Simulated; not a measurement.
# Relaxing random alloy of the hcp Co-W line, x = 0.25 (64 atoms), part 3 of 3

Wanted: the relaxed structure of random alloy of the hcp Co-W line, x = 0.25 (64 atoms) and its electronic structure.

Kohn-Sham DFT, PBE, PAW (set soft_2), plane waves.

The cell: 48 Co and 16 W. The host structure and its lattice constant were typed by rule, without a check against the phase diagram. The levels lack spin–orbit coupling.

So far. Step 3 (Cell and atoms relaxed): The relaxation changed the energy by -52.6 meV/atom, and atoms moved by 0.093 Å r.m.s., 0.23 Å at most.

## Step 5: Single point at the relaxed geometry

One more single point at the end of the walk gives the fuller output and checks the residual forces.

The input, input.yaml:

```yaml
crystal:
  lattice:
    - [10.30686, -0.00761, 0.03707]
    - [-5.16002, 8.93258, -0.04759]
    - [0.03072, -0.0278, 8.31119]
  atoms:
    - { symbol: Co, position: [0.00365, 0.00296, 0.99942], spin: 1.7 }
    - { symbol: Co, position: [0.08972, 0.1697, 0.25435], spin: 1.7 }
    - { symbol: Co, position: [0.00359, 0.00738, 0.49878], spin: 1.7 }
    - { symbol: Co, position: [0.08505, 0.17118, 0.74605], spin: 1.7 }
    [... 54 atom lines left out ...]
    - { symbol: Co, position: [0.75224, 0.50529, 0.49761], spin: 1.7 }
    - { symbol: Co, position: [0.83404, 0.66732, 0.74981], spin: 1.7 }
    - { symbol: Co, position: [0.74632, 0.7446, 0.00393], spin: 1.7 }
    - { symbol: W, position: [0.83981, 0.91467, 0.25677] }
    - { symbol: Co, position: [0.75236, 0.74835, 0.49966], spin: 1.7 }
    - { symbol: Co, position: [0.83698, 0.91909, 0.74716], spin: 1.7 }
magnetization:
  spin_polarized: true
kpoints:
  mp_grid: { grid: [2, 2, 2] }
hamiltonian:
  xc: pbe
scf:
  occupations: { method: fermi_dirac, width: 0.1 }
  lower_state_search: "off"
output:
  forces: true
  stress: true
  populations: true
  dos:
    method: { smearing: { sigma: 0.08 } }
    de: 0.05
    projected: { site_lists: { Co: [Co], W: [W] } }
  eigenvalues: true
  write_density: true
  write_potential: true
  volumetric_format: npy
```

On the command line:

```bash
dft run input.yaml --threads 6 --pin off --max-ram 102400MiB --backend cuda --events-out ev --progress --plain --runs-dir out
```

Numbers of over 12 decimals in the logs are rounded to 6 here.

The program printed:

```text
[...]
GPU FFT provider: cuFFT
GPU libraries: cuBLAS 13.8.2, cuFFT 12.4.0, cuSOLVER 12.3.4
Crystal: 64 atoms, lattice volume = 764.840 Å³
Basis set: ecut = 420 eV, 14923 PW (Γ), exchange–correlation on 144×144×120 points (8 copies of the dense FFT grid, shifted against one another)
Bands: 673, of which v1, the nominal top of the filled ones, is band 520 counted from 1 (519 counted from 0)
Symmetry: 1 space group operations
[...]
k-points: 8
[...]
Starting moments: Σ|m| = 81.6 μB on 48 of 64 sites
[...]
GPU buffer pool allocated for 311040 grid points (all kernels)
[...]
SCF iter   1: F=—  HF=-412218.093716 eV  |F-HF|=—  |Δ(HF+E_count)|=         —  Δρ=8.61e-2 (↑4.98e-2 ↓8.61e-2)  dr2=1.21e2  dr2_m=2.17e1  M=46.385 μB ∫|m|=54.255 μB  β_m=0.30  ethr=3.10e-3  ⟨swp⟩=4.0  Hψ=31104  notcnv=0  defer=630
[...]
SCF iter  55: F=-412208.273257 eV  HF=-412208.273257 eV  |F-HF|=6.07e-8  |Δ(HF+E_count)|=   9.64e-8  Δρ=1.99e-6 (↑1.88e-6 ↓1.99e-6)  dr2=6.84e-8  dr2_m=9.56e-9  M=36.266 μB ∫|m|=46.247 μB  ethr=9.62e-12  ⟨swp⟩=12.9  Hψ=62334  notcnv=0
SCF 1 converged in 55 iterations: F = -412208.273257 eV  dr2 = 6.84e-8
[...]
SCF converged after 55 iterations
Magnetization: 36.2657 μB (538.1329 up, 501.8671 down)
Absolute magnetization: 46.2606 μB (∫|ρ↑−ρ↓|, with the PAW one-centre terms)
[...]
Per-site moments (μB) at R_I (Å): [(0.212314, 1.026415), (1.082690, 1.028579), (0.989120, 1.022757), (0.996520, 1.025421), (-0.100582, 1.044180), [...]
Free energy (F): -412208.273257 eV
[...]
Internal energy: -412205.843742 eV  (E = F + TS)
E sigma→0 (E₀):  -412207.058499 eV
Entropy (-TS):   -2.429515 eV (-37.961 meV/atom)
Fermi energy:    20.137293 eV
[...]
--- Forces (eV/Å), atoms counted from 1 ---
  atom   1  Co     0.00019476    -0.00007520    -0.00088464
  atom   2  Co     0.00011681     0.00061283    -0.00031357
  atom   3  Co     0.00318740    -0.00180169     0.00128332
  atom   4  Co    -0.00076721     0.00141212     0.00119832
  atom   5  W     -0.00064906    -0.00119666    -0.00059042
  atom   6  Co    -0.00090338    -0.00084965     0.00106438
  atom   7  Co    -0.00063347     0.00162079    -0.00047376
  atom   8  Co     0.00118109    -0.00177701    -0.00104573
  atom   9  W     -0.00198903     0.00023795     0.00005894
  atom  10  W     -0.00101717    -0.00171987     0.00331918
  atom  11  Co    -0.00100177    -0.00010113    -0.00103445
  atom  12  Co     0.00132616     0.00081858     0.00082194
  atom  13  W      0.00066660    -0.00158930    -0.00451066
  atom  14  Co     0.00194325    -0.00162977     0.00135915
[...]
atom  63  Co     0.00140406    -0.00016060     0.00030198
  atom  64  Co    -0.00156532    -0.00035243     0.00069616
  max |Σ_I F_I| component: 1.92e-5 eV/Å
--- Stress (GPa, compression-positive) ---
       -0.005931      -0.001692       0.002854
       -0.001692       0.011970      -0.003255
        0.002854      -0.003255      -0.024243
  P = ⅓ Tr σ = -0.0061 GPa (-0.061 kbar)
--- Band table (eV; the first three rows and the last of 16) ---
[...]
--- Löwdin populations: 64 sites ---
  site symbol       q [e]    m [muB]
     0     Co     16.7465     0.2151
     1     Co     16.7690     1.0866
     2     Co     16.7890     0.9926
[...]
63     Co     16.7244     0.8783
  spilling = 0.011297 (of n_electrons = 1040.000000)
```

The job ended after 26 s (1 × NVIDIA H100 80GB HBM3 with 6 threads of AMD EPYC 7R13 (Zen 3), shared host; peak memory 2.2 GiB; 72 s of CPU time).

That memory is the host's; the program planned up to 24.7 GiB on the GPU.

Read from the output:

| Quantity | Value |
| --- | --- |
| free energy | -412208.2733 eV |
| free energy per atom | -6440.7543 eV/atom |
| SCF cycles | 55 |
| pressure | -0.006068 GPa |
| r.m.s. force component | 0.00137 eV/Å |
| longest force | 0.00503 eV/Å |
| Fermi energy | 20.14 eV |
| levels partly filled by over 2 per cent | 459 |
| total moment | 36.27 μB |
| absolute moment | 46.26 μB |
| spilling of the projection | 0.0113 |

Magnetic moments by element:

```csv
element,coordination,atoms,mean moment (μB),spread,least,most
Co,all,48,0.854,0.285,0.199,1.60
W,all,16,-0.119,0.0428,-0.176,-0.0234
```

Density of states as counts of states in windows of 1 eV (from the Fermi level), total and the larger projections:

```csv
from (eV),to (eV),total up,total down,Co d,W d,Co s
-10,-9,0.1,0.1,0.0,0.0,0.2
-9,-8,1.3,1.5,0.0,0.0,1.7
-8,-7,2.8,2.8,0.1,0.1,3.4
-7,-6,4.7,4.5,0.5,0.6,5.5
-6,-5,15.2,11.9,6.0,7.3,9.8
-5,-4,33.6,24.1,27.6,18.7,8.0
-4,-3,47.0,33.4,55.7,17.2,4.1
-3,-2,60.5,44.9,85.1,12.9,3.0
-2,-1,67.6,66.2,114.6,11.9,2.7
-1,0,48.9,55.7,87.8,10.5,2.6
0,1,25.1,46.8,52.5,14.0,2.2
1,2,20.2,28.3,23.4,19.0,2.5
2,3,17.9,21.2,11.8,20.2,3.1
3,4,12.3,13.8,5.1,11.3,4.1
4,5,9.0,9.3,2.4,5.2,4.2
```

The stored curve holds about 527 of the 1040 electrons; the rest, give or take the few that broadening carries across the Fermi level, lie in deeper levels below its range.

The levels nearest the highest filled one (over half full), pooled over k-points and spins:

```csv
level less the highest filled one (eV),occupation
-0.0068,0.519
-0.0041,0.513
-0.0033,0.51
-0.0019,0.507
-6.0e-4,0.504
0,0.502
0.0014,0.499
0.0026,0.496
0.0037,0.493
0.0044,0.491
0.0113,0.474
0.0124,0.471
```

Spin density in the ab plane at fractional z = 0.000, with atoms of Co and W within 0.2 Å of it.

Ten even steps from '_' (0.0 e/Å³) to '@' (2.7 e/Å³), each cell a mean:
```
____________==**..________--++..________________________..
__________________________________________________________
__________________________________________________________
__________________________________________________________
______________::::____________..____________....__________
____________::@@++________..++--__________==++..__________
____________::--..________::--..________..==::____________
__________________________________________________________
__________________________________________________________
__________________________________________________________
____________________________..::____________..____________
____________..**--________::@@++..________++**..__________
____________--==..________::==..________..==::____________
__________________________________________________________
__________________________________________________________
__________________________________________________________
______________________________..__________________________
____________________________++++..________::--____________
__________________________::++..__________::..____________
__________________________________________________________
__________________________________________________________
__________________________________________________________
______________....__________....__________________________
::..________--@@**..______..##==__________________________
```
Columns run along a (10.3 Å), rows up along b (10.3 Å). Atoms in or near the plane, at fractional coordinates: Co at (0.00, 0.00), W at (0.00, 0.25), W at (0.00, 0.50), W at (0.99, 0.76), Co at (0.25, 0.00), W at (0.26, 0.25), Co at (0.25, 0.49), Co at (0.25, 0.76), Co at (0.49, 0.99), Co at (0.50, 0.25), Co at (0.50, 0.51), Co at (0.50, 0.75), W at (0.73, 0.98), Co at (0.75, 0.25) and more.

Valence density in the ab plane at fractional z = 0.000, with atoms of Co and W within 0.2 Å of it. It is the smooth field of the valence electrons, not physical close to the nuclei.

Values in e/Å³, 13 rows by 16 columns, each cell a mean:
```
 7  0  1  9  9  1  1 13  7  1  2  5  3  1  1  8
 1  1  0  0  1  0  0  0  0  0  1  1  1  0  0  1
 4  2  0  4 17  2  0  3 11  1  0  3 10  1  1  3
 3  1  1 10 13  1  1 16 14  1  1 16 16  1  2  5
 1  0  0  1  0  0  0  1  0  0  0  1  0  0  1  1
 3  2  0  1  4  1  0  2  7  1  0  1  6  1  0  1
 4  1  1 13 23  1  1 17 19  1  1 15 22  1  1  4
 1  0  1  2  1  0  1  2  1  0  1  2  1  0  1  2
 2  1  0  1  2  2  0  0  2  1  0  0  2  1  0  1
 5  2  1  3  5  3  1 11 25  2  0 12 23  2  1  4
 2  0  1  3  2  1  1  5  3  0  1  6  3  0  1  3
 1  1  0  0  1  1  0  0  1  0  0  0  1  1  0  0
23  2  0  6 21  2  0  9 17  1  1  3  4  1  0  7
```
Columns run along a (10.3 Å), rows up along b (10.3 Å). Atoms in or near the plane, at fractional coordinates: Co at (0.00, 0.00), W at (0.00, 0.25), W at (0.00, 0.50), W at (0.99, 0.76), Co at (0.25, 0.00), W at (0.26, 0.25), Co at (0.25, 0.49), Co at (0.25, 0.76), Co at (0.49, 0.99), Co at (0.50, 0.25), Co at (0.50, 0.51), Co at (0.50, 0.75), W at (0.73, 0.98), Co at (0.75, 0.25) and more.

The cell holds a total moment of 36.3 μB; no search proves this magnetic order the lowest. Within 0.4 eV of the Fermi level the largest share is Co d (80 % of the projected weight).

The surroundings of Co58, picked at random, nearest first, numbered as they follow in the input and with coordinates relative to it.

```csv
atom,x,y,z,distance (Å),bonds,moment (μB)
Co58,0.00,0.00,0.00,0.00,12,0.48
Co59,0.01,-1.42,2.04,2.49,12,0.95
W38,-1.33,-2.13,-0.12,2.51,12,-0.15
Co63,-1.25,0.75,2.05,2.51,12,1.15
W13,1.17,0.83,-2.06,2.51,12,-0.09
Co15,1.22,0.77,2.06,2.52,12,0.95
W62,-1.21,2.24,0.02,2.55,12,-0.18
Co61,-1.30,0.73,-2.08,2.56,12,0.62
Co57,-0.02,-1.46,-2.12,2.57,12,0.64
Co54,1.27,-2.24,-0.01,2.58,12,0.78
Co42,-2.60,0.04,-0.02,2.60,12,1.22
W10,2.60,0.01,0.10,2.60,12,-0.12
Co14,1.34,2.35,0.00,2.70,12,1.03
```

The column of bonds counts only the pairs Co-Co within 3.12 Å, Co-W within 3.12 Å, W-W within 3.12 Å; other neighbours, such as metal atoms beside each other in a compound, aren't counted, and periodic images can show an atom twice.

## Step 6: Functional r2SCAN (500 eV)

The meta-GGA r2SCAN uses the kinetic energy density as well as the density and its gradient. Besides, the cutoff goes from 420 to 500 eV.

This step: Kohn-Sham DFT, r2SCAN, PAW (set soft_2), plane waves.

input.yaml: that of step 5 with these lines changed.

```diff
@@ -12,3 +12,3 @@
 hamiltonian:
-  xc: pbe
+  xc: r2scan
 scf:
@@ -25,4 +25 @@
   eigenvalues: true
-  write_density: true
-  write_potential: true
-  volumetric_format: npy
```

The program printed:

```text
[...]
GPU FFT provider: cuFFT
GPU libraries: cuBLAS 13.8.2, cuFFT 12.4.0, cuSOLVER 12.3.4
Crystal: 64 atoms, lattice volume = 764.840 Å³
Basis set: ecut = 500 eV, 19421 PW (Γ), exchange–correlation on 320×320×256 points (64 copies of the dense FFT grid, shifted against one another)
Bands: 673, of which v1, the nominal top of the filled ones, is band 520 counted from 1 (519 counted from 0)
Symmetry: 1 space group operations
[...]
k-points: 8
[...]
Starting moments: Σ|m| = 81.6 μB on 48 of 64 sites
[...]
GPU buffer pool allocated for 409600 grid points (all kernels)
GPU transforms: local potential: pruned to the plane-wave sphere, on 75×75×64; band sums: pruned to the plane-wave sphere, on 80×80×64
[...]
SCF iter   1: F=-412572.931048 eV  HF=-412657.028503 eV  |F-HF|=8.41e1  |Δ(HF+E_count)|=         —  Δρ=6.55e-2 (↑4.02e-2 ↓6.55e-2)  dr2=1.06e2  dr2_τ=2.81e0  dr2_m=8.71e0  M=54.403 μB ∫|m|=63.349 μB  β_m=0.30  ethr=3.10e-3  ⟨swp⟩=4.3  Hψ=31566  notcnv=0  defer=787
[...]
SCF iter   3: F=-412634.148668 eV  HF=-412655.436607 eV  |F-HF|=2.13e1  |Δ(HF+E_count)|=    1.51e0  Δρ=4.71e-2 (↑1.91e-2 ↓4.71e-2)  dr2=2.83e1  dr2_τ=1.96e-1  dr2_m=3.64e0  M=57.246 μB ∫|m|=69.254 μB  β_m=0.30  ethr=2.05e-3  ⟨swp⟩=2.6  Hψ=13640  notcnv=0  defer=1224  κ⁻¹=2.9e-1(r=2)
[...]
SCF iter  11: F=-412657.506716 eV  HF=-412657.427354 eV  |F-HF|=7.94e-2  |Δ(HF+E_count)|=   7.95e-2  Δρ=5.42e-3 (↑5.42e-3 ↓4.29e-3)  dr2=1.63e-2  dr2_τ=5.73e-3  dr2_m=1.62e-1  M=58.410 μB ∫|m|=76.210 μB  β_m=1.20  ethr=6.70e-6  ⟨swp⟩=2.2  Hψ=13554  notcnv=0  defer=1136
[...]
SCF iter  13: F=-412657.555087 eV  HF=-412657.491808 eV  |F-HF|=6.33e-2  |Δ(HF+E_count)|=   2.87e-2  Δρ=1.42e-3 (↑1.21e-3 ↓1.42e-3)  dr2=1.48e-2  dr2_τ=9.74e-5  dr2_m=6.04e-3  M=58.656 μB ∫|m|=77.636 μB  β_m=1.20  ethr=1.57e-6  ⟨swp⟩=2.0  Hψ=18249  notcnv=0  defer=1133  κ⁻¹=2.3e-1(r=2)
[...]
SCF iter  48: F=-412657.617094 eV  HF=-412657.616946 eV  |F-HF|=1.48e-4  |Δ(HF+E_count)|=   1.69e-4  Δρ=7.48e-5 (↑7.46e-5 ↓7.48e-5)  dr2=4.54e-6  dr2_τ=2.61e-7  dr2_m=3.66e-5  M=59.524 μB ∫|m|=78.665 μB  ethr=6.51e-10  ⟨swp⟩=8.1  Hψ=45477  notcnv=0
[...]
iteration 48: the SCF's residuals had fallen too slowly under its mixing. It goes on by minimising its free energy, and can end on another state than longer mixing would; under `scf.algorithm: density_mixing` no SCF does so, but by `scf.convergence.dm_fallback`
SCF iter  49: F=-412657.618906 eV  HF=-412657.618846 eV  |F-HF|=6.05e-5  |Δ(HF+E_count)|=   1.90e-3  Δρ=2.80e-4 (↑2.62e-4 ↓2.80e-4)  dr2=7.07e-5  dr2_τ=3.24e-6  dr2_m=5.03e-4  M=59.411 μB ∫|m|=78.604 μB  ethr=4.37e-10  ⟨swp⟩=4.3  Hψ=63434  notcnv=0
SCF iter  50: F=-412657.625898 eV  HF=-412657.626024 eV  |F-HF|=1.25e-4  |Δ(HF+E_count)|=   7.18e-3  Δρ=8.72e-5 (↑8.72e-5 ↓5.93e-5)  dr2=1.27e-4  dr2_τ=3.40e-6  dr2_m=7.88e-6  M=58.991 μB ∫|m|=79.207 μB  ethr=4.37e-10  ⟨swp⟩=5.4  Hψ=52878  notcnv=0
[...]
SCF iter  54: F=-412657.626027 eV  HF=-412657.626027 eV  |F-HF|=1.46e-8  |Δ(HF+E_count)|=  5.24e-10  Δρ=8.61e-7 (↑3.99e-7 ↓8.61e-7)  dr2=1.56e-8  dr2_τ=3.84e-11  dr2_m=5.28e-10  M=58.991 μB ∫|m|=79.214 μB  ethr=5.05e-12  ⟨swp⟩=1.0  Hψ=21600  notcnv=0
SCF iter  55: F=-412657.626027 eV  HF=-412657.626027 eV  |F-HF|=1.42e-8  |Δ(HF+E_count)|=  5.82e-11  Δρ=8.45e-7 (↑3.92e-7 ↓8.45e-7)  dr2=1.52e-8  dr2_τ=3.69e-11  dr2_m=5.10e-10  M=58.991 μB ∫|m|=79.214 μB  ethr=1.50e-12  ⟨swp⟩=1.0  Hψ=21600  notcnv=0
SCF 1 converged in 55 iterations: F = -412657.626027 eV  dr2 = 1.52e-8
[...]
SCF converged after 55 iterations
Stability not told: the SCF's own minimisation came to no verdict on its close; the lowest value that the minimisation read is 2.5e-1 (residual 3.5e-1): no lower mode is shown, and none is ruled out
Magnetization: 58.9908 μB (549.4954 up, 490.5046 down)
Absolute magnetization: 79.2824 μB (∫|ρ↑−ρ↓|, with the PAW one-centre terms)
[...]
Per-site moments (μB) at R_I (Å): [(0.816138, 1.026415), (1.534866, 1.028579), (1.503528, 1.022757), (1.495221, 1.025421), (-0.068745, 1.044180), [...]
Free energy (F): -412657.626027 eV
[...]
Internal energy: -412655.728084 eV  (E = F + TS)
E sigma→0 (E₀):  -412656.677055 eV
Entropy (-TS):   -1.897943 eV (-29.655 meV/atom)
Fermi energy:    20.086939 eV
[...]
Σ components = -412657.626027   (vs F -412657.626027, Δ=0.00e0)
--- Forces (eV/Å), atoms counted from 1 ---
  atom   1  Co     0.06484317    -0.01807444    -0.01343105
  atom   2  Co    -0.03227996     0.10571936     0.19607137
  atom   3  Co    -0.04005211     0.05846255     0.02467065
  atom   4  Co     0.12581393    -0.01816270    -0.16359145
[...]
atom  64  Co     0.22307264     0.06283708     0.03498125
  max |Σ_I F_I| component: 7.36e-6 eV/Å
--- Stress (GPa, compression-positive) ---
       -2.914557       0.049217      -0.208547
        0.049220      -2.581984       0.418747
       -0.208545       0.418745       0.169722
  P = ⅓ Tr σ = -1.7756 GPa (-17.756 kbar)
--- Band table (eV; the first three rows and the last of 16) ---
[...]
--- Löwdin populations: 64 sites ---
  site symbol       q [e]    m [muB]
     0     Co     16.7412     0.8067
     1     Co     16.7330     1.5241
     2     Co     16.7606     1.4983
[...]
63     Co     16.6775     1.4049
  spilling = 0.012265 (of n_electrons = 1040.000000)
```

It took 3.6 min on 1 × NVIDIA H100 80GB HBM3 with 6 threads; peak memory 14 GiB.

That memory is the host's; the program planned up to 25.7 GiB on the GPU.

The program notes that starting moments were not kept.

Geometry and reference: those of the single point at the relaxed geometry.

Forces differ from those of the single point at the relaxed geometry by 183 meV/Å r.m.s.; the pressure by -1.8 GPa. The magnetic state differs (moment 59.0 against 36.3 μB, single sites by up to 0.9 μB), so this needn't be the setting's effect alone.

## Step 7: Summary of results

| Quantity | Value |
| --- | --- |
| energy change in the relaxation | -52.63 meV/atom |
| r.m.s. displacement | 0.093 Å |
| largest displacement | 0.225 Å |
| free energy per atom | -6440.7543 eV/atom |
| density | 12.53 g/cm³ |
| pressure | -0.006068 GPa |
| r.m.s. force component | 0.00137 eV/Å |
| wall time of the 4 DFT runs | 5.4 min |

Relaxation lowers the energy by 52.6 meV/atom and moves atoms by 0.093 Å r.m.s.; the r.m.s. force component goes from 0.69 to 0.0014 eV/Å. Displacements are taken in the final cell, so they leave out its strain. By the final cutoffs no bond was broken or made. The cell shrank by 1.0 % in volume. From the first step to the last the energy fell by 3.369 eV, across changes of basis, and the largest move was 0.22 Å (W28). The W-W bonds change most in mean length: from 2.582 Å (spread 0.020) to 2.709 Å (spread 0.070). With the cutoffs above, all Co atoms have 12 and all W atoms have 12 bonded neighbours. 459 levels are partly filled, by over 2 % (on the run's k-points), as in a metal. The cell holds a total moment of 36.3 μB; no search proves this magnetic order the lowest.

Caveats: In the spin-polarised runs the search for a state of lower energy was switched off. The run was spin polarised, started with 48 parallel moments, ending at 36.3 μB in the cell; that starting order needn't be the real material's, and it bears on forces, charges and levels.

[Logs are printed without paths, hosts, clocks, repeated set-up lines and the standing remarks that a program may print on its own settings, such as how far it seeks lower states.]

[Hosts, paths, dates, database ids (printed as entryN), source tags and the programs' standing remarks are cut or masked in the printed files.]
